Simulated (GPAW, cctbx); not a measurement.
# Reading charge transfer from structure factors

Cd4Se3S, P-43m (no. 215), a = 6.1191 Å, b = 6.1191 Å, c = 6.1191 Å, α = 90.00°, β = 90.00°, γ = 90.00°.

| atom | mult. | x | y | z |
| --- | --- | --- | --- | --- |
| Cd1 | 4 | 0.2560 | 0.2560 | 0.7440 |
| Se1 | 3 | 0 | 0 | 1/2 |
| S1 | 1 | 1/2 | 1/2 | 1/2 |

The cell is our own: ordered zincblende alloy in the eight-atom cube, 3 of 4 S sites given to Se.

Absolute values of the static structure factors of the conventional cell from DFT (PBE, GPAW) against free spherical atoms, in electrons:

```csv
hkl,d (Å),free atoms,crystal
010,6.119,10.56,10.60
011,4.327,16.82,16.78
111,3.533,197.52,197.63
020,3.060,66.07,65.34
021,2.736,22.13,22.07
121,2.498,19.89,19.84
022,2.163,234.80,234.66
122,2.040,9.72,9.70
030,2.040,31.54,31.53
031,1.935,15.52,15.51
```

**Question.** Which way does charge move, and which reflections show it best?

Project each element's phase sum on the total phase. |F| rises if density moves to atoms that scatter in phase and falls if it moves to atoms that scatter against it; the rule is for low angles, since changes of shape take over beyond. Where all elements are in phase the terms compete, and the compactness of the donor's and the acceptor's density matters too.

| hkl | Cd in phase | Se in phase | S in phase | change (e) | (%) |
| --- | --- | --- | --- | --- | --- |
| 010 | -0.2 | +1.0 | -1.0 | +0.03 | +0.3 |
| 011 | 0.0 | +1.0 | -1.0 | -0.04 | -0.2 |
| 111 | +3.4 | +1.5 | +0.5 | +0.10 | +0.1 |
| 020 | +4.0 | -3.0 | -1.0 | -0.73 | -1.1 |
| 021 | +0.2 | +1.0 | -1.0 | -0.06 | -0.3 |
| 121 | +0.2 | +0.8 | -0.8 | -0.05 | -0.3 |
| 022 | +4.0 | +3.0 | +1.0 | -0.14 | -0.1 |
| 122 | -0.1 | +1.0 | -1.0 | -0.02 | -0.2 |

Low-angle reflections that set elements apart and change by more than 0.05 e: 020, 021 and 121 (010, 011 and 122 hardly move and tell little). The signs fit a gain of density on Se and S and a loss on Cd. The best witness is 020, -1.1 %, where S enters with -1.0. The real-space density agrees: Voronoi charges Cd +0.33, Se -0.32, S -0.36 e. The shortest bond, Cd–S, has Δρ = +0.06 e/Å³ at its midpoint.

Run times and hardware (Cd4Se3S), on shared hosts:

| program | run | level | atoms | k-mesh | cutoff | hardware | wall time |
| --- | --- | --- | --- | --- | --- | --- | --- |
| GPAW | relaxation | PBE | 8 | 4×4×4 | 650 eV | 4 MPI ranks of Arm Neoverse N1 | 4.4 min |
| GPAW | SCF and density | PBE | 8 | 4×4×4 | 600 eV | 4 MPI ranks of Arm Neoverse N1 | 53 s |
| cctbx | structure factors | – | – | – | – | 1 thread of Arm Neoverse N1 | 1.1 s |

Each time is that of one step. Some steps read the files of earlier runs, which need not all be listed here.

[Outputs are excerpts: Python notices, other lines and further rows are left out; steps that failed or that the build refused (PBEsol, TPSS) are not shown.]

[Logs are printed without paths, hosts, clocks, repeated set-up lines and the standing remarks that a program may print on its own settings, such as how far it seeks lower states.]
